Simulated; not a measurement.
# Pulling apart: C2, between Cu (111) faces with pyramids, part 4 of 6

Aim: conductance and force as the electrodes are drawn apart.

DFT PBE, plane waves, PAW; relaxation of a junction, electrodes held but for their tips (the session's first sound run).

So far, conductance of the junction (G₀): step 3 (the open system, displacement 0 Å) 0.329; step 5 (displacement 0.3 Å) 0.355.

### 7. The open system, displacement 0.6 Å

This step: DFT PBE, plane waves, PAW; transmission of a junction between electrodes.

The transmission is computed for this geometry in the same way.

The input, input.yaml:

```yaml
crystal:
  lattice:
    - [7.7003928471, 0.0, 0.0]
    - [3.8501964236, 6.6687358247, 0.0]
    - [0.0, 0.0, 24.3706238876]
  atoms:
    - { symbol: Cu, position: [0.722222222, 0.722222222, 0.0] }
    - { symbol: Cu, position: [0.722222222, 0.055555556, 0.0] }
    - { symbol: Cu, position: [0.722222222, 0.388888889, 0.0] }
    - { symbol: Cu, position: [0.055555556, 0.722222222, 0.0] }
    - { symbol: Cu, position: [0.0555555557, 0.0555555557, 0.0] }
    - { symbol: Cu, position: [0.0555555557, 0.3888888887, 0.0] }
    - { symbol: Cu, position: [0.388888889, 0.722222222, 0.0] }
    - { symbol: Cu, position: [0.3888888887, 0.0555555557, 0.0] }
    - { symbol: Cu, position: [0.388888889, 0.388888889, 0.0] }
    - { symbol: Cu, position: [0.8333333333, 0.8333333333, 0.085996218] }
    - { symbol: Cu, position: [0.833333333, 0.166666667, 0.085996218] }
    - { symbol: Cu, position: [0.833333333, 0.5, 0.085996218] }
    - { symbol: Cu, position: [0.166666667, 0.833333333, 0.085996218] }
    - { symbol: Cu, position: [0.1666666667, 0.1666666667, 0.085996218] }
    - { symbol: Cu, position: [0.166666667, 0.5, 0.085996218] }
    - { symbol: Cu, position: [0.5, 0.833333333, 0.085996218] }
    - { symbol: Cu, position: [0.5, 0.166666667, 0.085996218] }
    - { symbol: Cu, position: [0.5, 0.5, 0.085996218] }
    - { symbol: Cu, position: [0.9444444443, 0.9444444443, 0.171992435] }
    - { symbol: Cu, position: [0.944444444, 0.277777778, 0.171992435] }
    - { symbol: Cu, position: [0.9444444443, 0.6111111113, 0.171992435] }
    - { symbol: Cu, position: [0.277777778, 0.944444444, 0.171992435] }
    - { symbol: Cu, position: [0.277777778, 0.277777778, 0.171992435] }
    - { symbol: Cu, position: [0.277777778, 0.611111111, 0.171992435] }
    - { symbol: Cu, position: [0.6111111113, 0.9444444443, 0.171992435] }
    - { symbol: Cu, position: [0.611111111, 0.277777778, 0.171992435] }
    - { symbol: Cu, position: [0.611111111, 0.611111111, 0.171992435] }
    - { symbol: Cu, position: [0.3945358186, 0.3945358186, 0.2565834355] }
    - { symbol: Cu, position: [0.7109283628, 0.3945358186, 0.2565834355] }
    - { symbol: Cu, position: [0.3945358186, 0.7109283628, 0.2565834355] }
    - { symbol: Cu, position: [0.5, 0.5, 0.3528530224] }
    - { symbol: C, position: [0.5, 0.5, 0.4309857873] }
    - { symbol: C, position: [0.5, 0.5, 0.4830179947] }
    - { symbol: Cu, position: [0.5, 0.5, 0.5611507596] }
    - { symbol: Cu, position: [0.6054641814, 0.6054641814, 0.6574203465] }
    - { symbol: Cu, position: [0.2890716372, 0.6054641814, 0.6574203465] }
    - { symbol: Cu, position: [0.6054641814, 0.2890716372, 0.6574203465] }
    - { symbol: Cu, position: [0.388888889, 0.388888889, 0.742011347] }
    - { symbol: Cu, position: [0.388888889, 0.722222222, 0.742011347] }
    - { symbol: Cu, position: [0.3888888887, 0.0555555557, 0.742011347] }
    - { symbol: Cu, position: [0.722222222, 0.388888889, 0.742011347] }
    - { symbol: Cu, position: [0.722222222, 0.722222222, 0.742011347] }
    - { symbol: Cu, position: [0.722222222, 0.055555556, 0.742011347] }
    - { symbol: Cu, position: [0.0555555557, 0.3888888887, 0.742011347] }
    - { symbol: Cu, position: [0.055555556, 0.722222222, 0.742011347] }
    - { symbol: Cu, position: [0.0555555557, 0.0555555557, 0.742011347] }
    - { symbol: Cu, position: [0.5, 0.5, 0.828007564] }
    - { symbol: Cu, position: [0.5, 0.833333333, 0.828007564] }
    - { symbol: Cu, position: [0.5, 0.166666667, 0.828007564] }
    - { symbol: Cu, position: [0.833333333, 0.5, 0.828007564] }
    - { symbol: Cu, position: [0.8333333333, 0.8333333333, 0.828007564] }
    - { symbol: Cu, position: [0.833333333, 0.166666667, 0.828007564] }
    - { symbol: Cu, position: [0.166666667, 0.5, 0.828007564] }
    - { symbol: Cu, position: [0.166666667, 0.833333333, 0.828007564] }
    - { symbol: Cu, position: [0.1666666667, 0.1666666667, 0.828007564] }
    - { symbol: Cu, position: [0.611111111, 0.611111111, 0.914003782] }
    - { symbol: Cu, position: [0.6111111113, 0.9444444443, 0.914003782] }
    - { symbol: Cu, position: [0.611111111, 0.277777778, 0.914003782] }
    - { symbol: Cu, position: [0.9444444443, 0.6111111113, 0.914003782] }
    - { symbol: Cu, position: [0.9444444443, 0.9444444443, 0.914003782] }
    - { symbol: Cu, position: [0.944444444, 0.277777778, 0.914003782] }
    - { symbol: Cu, position: [0.277777778, 0.611111111, 0.914003782] }
    - { symbol: Cu, position: [0.277777778, 0.944444444, 0.914003782] }
    - { symbol: Cu, position: [0.277777778, 0.277777778, 0.914003782] }
kpoints:
  mp_grid: { grid: [4, 4, 1] }
scf:
  occupations: { method: fermi_dirac, width: 0.1 }
hamiltonian:
  xc: pbe
output:
  transmission:
    leads: [[55, 0]]
    e_range: [-0.42, 0.42]
    de: 0.035
    kmesh: [4, 4]
  write_potential: true
  write_density: true
  volumetric_format: npy
```

Launch:

```console
dft run input.yaml --threads 16 --pin off --max-ram 61440MiB --backend cuda --events-out ev --progress --plain --runs-dir out --max-vram 78GiB
```

Numbers of over 12 decimals in the logs are rounded to 6 here.

Output:

```text
[...]
Crystal: 64 atoms, lattice volume = 1251.477 Å³
Basis set: ecut = 420 eV, 24471 PW (Γ)
Bands: 712, of which v1, the nominal top of the filled ones, is band 593 counted from 1 (592 counted from 0)
Symmetry: 12 space group operations
[...]
k-points: 4 of 16
[...]
transmission: 124 of 124 steps passed
[...]
SCF converged after 12 iterations
[...]
--- Transmission ---
  basis      : 451 plane waves across, 31 finite elements along
  points     : 4, standing for a mesh of 4 x 4
  on the GPU : 4 of these points
[...]
filled         : 16.4 meV over the level at which it is neutral
    channels       : 7.312500e0 a spin
[...]
junction   : crystal 0 to crystal 0, -0.35 to 21.92 Å
    transmission   : 3.777718e-1 a spin
[...]
resistance     : 1.7361e-2 Ω µm² beyond half of each lead's own
```

Run time: 40 s. Hardware: 1 × NVIDIA GB200 with 16 threads of Arm Neoverse V2, shared host; peak memory 4.9 GiB.

The transmission, one spin by energy, zero at the Fermi level:

```
energy (eV)  transmission, one spin
     -0.420                   0.637
     -0.385                    1.21
     -0.350                    2.15
     -0.315                    1.24
     -0.280                   0.669
     -0.245                   0.445
     -0.210                   0.352
     -0.175                   0.289
     -0.140                   0.246
     -0.105                   0.238
     -0.070                   0.265
     -0.035                   0.321
      0.000                   0.378
      0.035                   0.410
      0.070                   0.406
      0.105                   0.384
      0.140                   0.338
      0.175                   0.291
      0.210                   0.248
      0.245                   0.211
      0.280                   0.182
      0.315                   0.160
      0.350                   0.143
      0.385                   0.129
      0.420                   0.119
```

The conductance is 0.363 G₀. The conductance is 1.0 times that of the last run that gave one. The lead's Hamiltonian steps by 32.0 meV, which the program calls too much for a lead. The largest term of the program's error estimate is 48 %, from the k-mesh.

### 8. Relaxation of the scattering region, displacement 0.9 Å

This step: DFT PBE, plane waves, PAW; relaxation of a junction, electrodes held but for their tips.

The electrodes are moved to a displacement of 0.9 Å, starting from the last relaxed geometry, with the added length put in thirds behind each tip atom and into one gap between the tips; the free atoms then relax.

The cell differs from the one that the last finished run ended in (c 24.371 → 24.671 Å).

The input, input.yaml:

```yaml
crystal:
  lattice:
    - [7.7003928471, 0.0, 0.0]
    - [3.8501964236, 6.6687358247, 0.0]
    - [0.0, 0.0, 24.6706238876]
  atoms:
    - { symbol: Cu, position: [0.722222222, 0.722222222, 0.0] }
    - { symbol: Cu, position: [0.722222222, 0.055555556, 0.0] }
    - { symbol: Cu, position: [0.722222222, 0.388888889, 0.0] }
    - { symbol: Cu, position: [0.055555556, 0.722222222, 0.0] }
    - { symbol: Cu, position: [0.055555556, 0.055555556, 0.0] }
    - { symbol: Cu, position: [0.055555556, 0.388888889, 0.0] }
    - { symbol: Cu, position: [0.388888889, 0.722222222, 0.0] }
    - { symbol: Cu, position: [0.388888889, 0.055555556, 0.0] }
    - { symbol: Cu, position: [0.388888889, 0.388888889, 0.0] }
    - { symbol: Cu, position: [0.833333333, 0.833333333, 0.084950486] }
    - { symbol: Cu, position: [0.833333333, 0.166666667, 0.084950486] }
    - { symbol: Cu, position: [0.833333333, 0.5, 0.084950486] }
    - { symbol: Cu, position: [0.166666667, 0.833333333, 0.084950486] }
    - { symbol: Cu, position: [0.166666667, 0.166666667, 0.084950486] }
    - { symbol: Cu, position: [0.166666667, 0.5, 0.084950486] }
    - { symbol: Cu, position: [0.5, 0.833333333, 0.084950486] }
    - { symbol: Cu, position: [0.5, 0.166666667, 0.084950486] }
    - { symbol: Cu, position: [0.5, 0.5, 0.084950486] }
    - { symbol: Cu, position: [0.944444444, 0.944444444, 0.169900971] }
    - { symbol: Cu, position: [0.944444444, 0.277777778, 0.169900971] }
    - { symbol: Cu, position: [0.944444444, 0.611111111, 0.169900971] }
    - { symbol: Cu, position: [0.277777778, 0.944444444, 0.169900971] }
    - { symbol: Cu, position: [0.277777778, 0.277777778, 0.169900971] }
    - { symbol: Cu, position: [0.277777778, 0.611111111, 0.169900971] }
    - { symbol: Cu, position: [0.611111111, 0.944444444, 0.169900971] }
    - { symbol: Cu, position: [0.611111111, 0.277777778, 0.169900971] }
    - { symbol: Cu, position: [0.611111111, 0.611111111, 0.169900971] }
    - { symbol: Cu, position: [0.394535819, 0.394535819, 0.253463327] }
    - { symbol: Cu, position: [0.710928363, 0.394535819, 0.253463327] }
    - { symbol: Cu, position: [0.394535819, 0.710928363, 0.253463327] }
    - { symbol: Cu, position: [0.5, 0.5, 0.352615659] }
    - { symbol: C, position: [0.5, 0.5, 0.429798313] }
    - { symbol: C, position: [0.5, 0.5, 0.485251201] }
    - { symbol: Cu, position: [0.5, 0.5, 0.562433855] }
    - { symbol: Cu, position: [0.605464181, 0.605464181, 0.661586187] }
    - { symbol: Cu, position: [0.289071637, 0.605464181, 0.661586187] }
    - { symbol: Cu, position: [0.605464181, 0.289071637, 0.661586187] }
    - { symbol: Cu, position: [0.388888889, 0.388888889, 0.745148544] }
    - { symbol: Cu, position: [0.388888889, 0.722222222, 0.745148544] }
    - { symbol: Cu, position: [0.388888889, 0.055555556, 0.745148544] }
    - { symbol: Cu, position: [0.722222222, 0.388888889, 0.745148544] }
    - { symbol: Cu, position: [0.722222222, 0.722222222, 0.745148544] }
    - { symbol: Cu, position: [0.722222222, 0.055555556, 0.745148544] }
    - { symbol: Cu, position: [0.055555556, 0.388888889, 0.745148544] }
    - { symbol: Cu, position: [0.055555556, 0.722222222, 0.745148544] }
    - { symbol: Cu, position: [0.055555556, 0.055555556, 0.745148544] }
    - { symbol: Cu, position: [0.5, 0.5, 0.830099028] }
    - { symbol: Cu, position: [0.5, 0.833333333, 0.830099028] }
    - { symbol: Cu, position: [0.5, 0.166666667, 0.830099028] }
    - { symbol: Cu, position: [0.833333333, 0.5, 0.830099028] }
    - { symbol: Cu, position: [0.833333333, 0.833333333, 0.830099028] }
    - { symbol: Cu, position: [0.833333333, 0.166666667, 0.830099028] }
    - { symbol: Cu, position: [0.166666667, 0.5, 0.830099028] }
    - { symbol: Cu, position: [0.166666667, 0.833333333, 0.830099028] }
    - { symbol: Cu, position: [0.166666667, 0.166666667, 0.830099028] }
    - { symbol: Cu, position: [0.611111111, 0.611111111, 0.915049514] }
    - { symbol: Cu, position: [0.611111111, 0.944444444, 0.915049514] }
    - { symbol: Cu, position: [0.611111111, 0.277777778, 0.915049514] }
    - { symbol: Cu, position: [0.944444444, 0.611111111, 0.915049514] }
    - { symbol: Cu, position: [0.944444444, 0.944444444, 0.915049514] }
    - { symbol: Cu, position: [0.944444444, 0.277777778, 0.915049514] }
    - { symbol: Cu, position: [0.277777778, 0.611111111, 0.915049514] }
    - { symbol: Cu, position: [0.277777778, 0.944444444, 0.915049514] }
    - { symbol: Cu, position: [0.277777778, 0.277777778, 0.915049514] }
kpoints:
  mp_grid: { grid: [2, 2, 1] }
scf:
  occupations: { method: fermi_dirac, width: 0.1 }
hamiltonian:
  xc: pbe
relax:
  constraints:
    - { sites: [0, 1, 2, 3, 4, 5, 6, 7, 8, 9, 10, 11, 12, 13, 14, 15, 16, 17, 18, 19, 20, 21, 22, 23, 24, 25, 26, 37, 38, 39, 40, 41, 42, 43, 44, 45, 46, 47, 48, 49, 50, 51, 52, 53, 54, 55, 56, 57, 58, 59, 60, 61, 62, 63] }
  f_tol: 0.05
  max_steps: 45
```

Output:

```text
[...]
Crystal: 64 atoms, lattice volume = 1266.883 Å³
Basis set: ecut = 420 eV, 24725 PW (Γ), exchange–correlation on 108×108×360 points (8 copies of the dense FFT grid, shifted against one another)
Bands: 712, of which v1, the nominal top of the filled ones, is band 593 counted from 1 (592 counted from 0)
Symmetry: 12 space group operations
[...]
k-points: 2 of 4
[...]
- { symbol: Cu, position: [0.388889, 0.055556, 1.4062499829967795e-10] }
    - { symbol: Cu, position: [0.388889, 0.388889, 1.4062499829967795e-10] }
    - { symbol: Cu, position: [0.833333, 0.833333, 0.084950] }
[...]
- { symbol: C, position: [0.5, 0.5, 0.431800] }
    - { symbol: C, position: [0.5, 0.5, 0.483249] }
[...]
- { symbol: Cu, position: [0.944444444, 0.277778, 0.915050] }
    - { symbol: Cu, position: [0.277777778, 0.611111111, 0.915050] }
    - { symbol: Cu, position: [0.277778, 0.944444444, 0.915050] }
    - { symbol: Cu, position: [0.277778, 0.277777778, 0.915050] }
[key lines of the parts left out:]
SCF converged after 5 iterations
```

Elapsed: 6.9 s, on 1 × NVIDIA GB200 with 16 threads; peak memory 1.5 GiB; 15 s of CPU time.

The steps of the relaxation:

| step | energy less that of the first step (eV) | largest force component (eV/Å) |
| --- | --- | --- |
| 1 | 0.0000 | 4.9934 |
| 2 | -0.2508 | 1.6720 |
| 3 | -0.2722 | 0.4229 |
| 4 | -0.2736 | 0.0206 |
| 5 | -0.2736 | 0.0214 |

Forces are held to the 12 operations that the run works with; a distortion that breaks them can't arise in this run.

The atoms that moved most (Å):

| atom | dx | dy | dz | length |
| --- | --- | --- | --- | --- |
| C32 | 0.000 | 0.000 | 0.049 | 0.049 |
| C33 | 0.000 | 0.000 | -0.049 | 0.049 |
| Cu31 | 0.000 | 0.000 | 0.044 | 0.044 |
| Cu34 | 0.000 | 0.000 | -0.044 | 0.044 |
| Cu29 | -0.002 | 0.001 | 0.009 | 0.009 |
| Cu30 | 0.000 | -0.003 | 0.009 | 0.009 |
| Cu28 | 0.002 | 0.001 | 0.009 | 0.009 |
| Cu37 | 0.000 | 0.003 | -0.009 | 0.009 |

The largest force component on a free atom ends at 0.021 eV/Å, under the limit of 0.05. The apex atoms end 5.09 Å apart, and their nearest bridge atoms lie at 1.91 Å (Cu–C) and 1.91 Å (Cu–C).

### 9. Transmission, displacement 0.9 Å

This step: DFT PBE, plane waves, PAW; transmission of a junction between electrodes.

The transmission is computed for this geometry in the same way.

The input, input.yaml:

```yaml
crystal:
  lattice:
    - [7.7003928471, 0.0, 0.0]
    - [3.8501964236, 6.6687358247, 0.0]
    - [0.0, 0.0, 24.6706238876]
  atoms:
    - { symbol: Cu, position: [0.722222222, 0.722222222, 1.0e-10] }
    - { symbol: Cu, position: [0.722222222, 0.055555556, 1.0e-10] }
    - { symbol: Cu, position: [0.722222222, 0.388888889, 1.0e-10] }
    - { symbol: Cu, position: [0.055555556, 0.722222222, 1.0e-10] }
    - { symbol: Cu, position: [0.0555555557, 0.0555555557, 1.0e-10] }
    - { symbol: Cu, position: [0.0555555557, 0.3888888887, 1.0e-10] }
    - { symbol: Cu, position: [0.388888889, 0.722222222, 1.0e-10] }
    - { symbol: Cu, position: [0.3888888887, 0.0555555557, 1.0e-10] }
    - { symbol: Cu, position: [0.388888889, 0.388888889, 1.0e-10] }
    - { symbol: Cu, position: [0.8333333333, 0.8333333333, 0.0849504861] }
    - { symbol: Cu, position: [0.833333333, 0.166666667, 0.0849504861] }
    - { symbol: Cu, position: [0.833333333, 0.5, 0.0849504861] }
    - { symbol: Cu, position: [0.166666667, 0.833333333, 0.0849504861] }
    - { symbol: Cu, position: [0.1666666667, 0.1666666667, 0.0849504861] }
    - { symbol: Cu, position: [0.166666667, 0.5, 0.0849504861] }
    - { symbol: Cu, position: [0.5, 0.833333333, 0.0849504861] }
    - { symbol: Cu, position: [0.5, 0.166666667, 0.0849504861] }
    - { symbol: Cu, position: [0.5, 0.5, 0.0849504861] }
    - { symbol: Cu, position: [0.9444444443, 0.9444444443, 0.1699009706] }
    - { symbol: Cu, position: [0.944444444, 0.277777778, 0.1699009706] }
    - { symbol: Cu, position: [0.9444444443, 0.6111111113, 0.1699009706] }
    - { symbol: Cu, position: [0.277777778, 0.944444444, 0.1699009706] }
    - { symbol: Cu, position: [0.277777778, 0.277777778, 0.1699009706] }
    - { symbol: Cu, position: [0.277777778, 0.611111111, 0.1699009706] }
    - { symbol: Cu, position: [0.6111111113, 0.9444444443, 0.1699009706] }
    - { symbol: Cu, position: [0.611111111, 0.277777778, 0.1699009706] }
    - { symbol: Cu, position: [0.611111111, 0.611111111, 0.1699009706] }
    - { symbol: Cu, position: [0.3947279345, 0.3947279345, 0.2538161148] }
    - { symbol: Cu, position: [0.7105441309, 0.3947279345, 0.2538161148] }
    - { symbol: Cu, position: [0.3947279345, 0.7105441309, 0.2538161148] }
    - { symbol: Cu, position: [0.5, 0.5, 0.3543998039] }
    - { symbol: C, position: [0.5, 0.5, 0.4318004436] }
    - { symbol: C, position: [0.5, 0.5, 0.4832490707] }
    - { symbol: Cu, position: [0.5, 0.5, 0.5606497104] }
    - { symbol: Cu, position: [0.6052720655, 0.6052720655, 0.6612333995] }
    - { symbol: Cu, position: [0.2894558691, 0.6052720655, 0.6612333995] }
    - { symbol: Cu, position: [0.6052720655, 0.2894558691, 0.6612333995] }
    - { symbol: Cu, position: [0.388888889, 0.388888889, 0.7451485436] }
    - { symbol: Cu, position: [0.388888889, 0.722222222, 0.7451485436] }
    - { symbol: Cu, position: [0.3888888887, 0.0555555557, 0.7451485436] }
    - { symbol: Cu, position: [0.722222222, 0.388888889, 0.7451485436] }
    - { symbol: Cu, position: [0.722222222, 0.722222222, 0.7451485436] }
    - { symbol: Cu, position: [0.722222222, 0.055555556, 0.7451485436] }
    - { symbol: Cu, position: [0.0555555557, 0.3888888887, 0.7451485436] }
    - { symbol: Cu, position: [0.055555556, 0.722222222, 0.7451485436] }
    - { symbol: Cu, position: [0.0555555557, 0.0555555557, 0.7451485436] }
    - { symbol: Cu, position: [0.5, 0.5, 0.8300990281] }
    - { symbol: Cu, position: [0.5, 0.833333333, 0.8300990281] }
    - { symbol: Cu, position: [0.5, 0.166666667, 0.8300990281] }
    - { symbol: Cu, position: [0.833333333, 0.5, 0.8300990281] }
    - { symbol: Cu, position: [0.8333333333, 0.8333333333, 0.8300990281] }
    - { symbol: Cu, position: [0.833333333, 0.166666667, 0.8300990281] }
    - { symbol: Cu, position: [0.166666667, 0.5, 0.8300990281] }
    - { symbol: Cu, position: [0.166666667, 0.833333333, 0.8300990281] }
    - { symbol: Cu, position: [0.1666666667, 0.1666666667, 0.8300990281] }
    - { symbol: Cu, position: [0.611111111, 0.611111111, 0.9150495141] }
    - { symbol: Cu, position: [0.6111111113, 0.9444444443, 0.9150495141] }
    - { symbol: Cu, position: [0.611111111, 0.277777778, 0.9150495141] }
    - { symbol: Cu, position: [0.9444444443, 0.6111111113, 0.9150495141] }
    - { symbol: Cu, position: [0.9444444443, 0.9444444443, 0.9150495141] }
    - { symbol: Cu, position: [0.944444444, 0.277777778, 0.9150495141] }
    - { symbol: Cu, position: [0.277777778, 0.611111111, 0.9150495141] }
    - { symbol: Cu, position: [0.277777778, 0.944444444, 0.9150495141] }
    - { symbol: Cu, position: [0.277777778, 0.277777778, 0.9150495141] }
kpoints:
  mp_grid: { grid: [4, 4, 1] }
scf:
  occupations: { method: fermi_dirac, width: 0.1 }
hamiltonian:
  xc: pbe
output:
  transmission:
    leads: [[55, 0]]
    e_range: [-0.42, 0.42]
    de: 0.035
    kmesh: [4, 4]
  write_potential: true
  write_density: true
  volumetric_format: npy
```

Output:

```text
[...]
Crystal: 64 atoms, lattice volume = 1266.883 Å³
Basis set: ecut = 420 eV, 24725 PW (Γ)
Bands: 712, of which v1, the nominal top of the filled ones, is band 593 counted from 1 (592 counted from 0)
Symmetry: 12 space group operations
[...]
k-points: 4 of 16
[...]
transmission: 124 of 124 steps passed
[...]
SCF converged after 15 iterations
[...]
--- Transmission ---
  basis      : 451 plane waves across, 31 finite elements along
  points     : 4, standing for a mesh of 4 x 4
  on the GPU : 4 of these points
[...]
filled         : 16.9 meV over the level at which it is neutral
    channels       : 7.312500e0 a spin
[...]
junction   : crystal 0 to crystal 0, -0.35 to 22.22 Å
    transmission   : 3.668976e-1 a spin
[...]
resistance     : 1.7948e-2 Ω µm² beyond half of each lead's own
```

Run time: 48 s. Hardware: 1 × NVIDIA GB200 with 16 threads; peak memory 5 GiB.

Table of transmission, one spin by energy, zero at the Fermi level:

energy (eV), transmission, one spin and a bar:
```
   -0.420       0.36 ####
   -0.385       0.51 ######
   -0.350       1.03 ##############
   -0.315       2.13 ##############################
   -0.280       1.07 ##############
   -0.245       0.54 ######
   -0.210       0.37 ####
   -0.175       0.29 ###
   -0.140       0.24 ##
   -0.105       0.22 ##
   -0.070       0.25 ##
   -0.035       0.31 ###
    0.000       0.37 ####
    0.035       0.40 ####
    0.070       0.40 ####
    0.105       0.37 ####
    0.140       0.32 ###
    0.175       0.27 ##
    0.210       0.23 ##
    0.245       0.19 #
    0.280       0.16 #
    0.315       0.14 #
    0.350       0.13 
    0.385       0.11 
    0.420       0.11
```

The conductance is 0.352 G₀. The conductance is 0.97 times that of the last run that gave one. The lead's Hamiltonian steps by 32.1 meV, which the program calls too much for a lead. The largest term of the program's error estimate is 54 %, from the k-mesh.

(Continued in part 5 of 6.)

[Logs are printed without paths, hosts, clocks, repeated set-up lines and the standing remarks that a program may print on its own settings, such as how far it seeks lower states.]

[Hosts, paths, dates, database ids (printed as entryN), source tags and the programs' standing remarks are cut or masked in the printed files.]
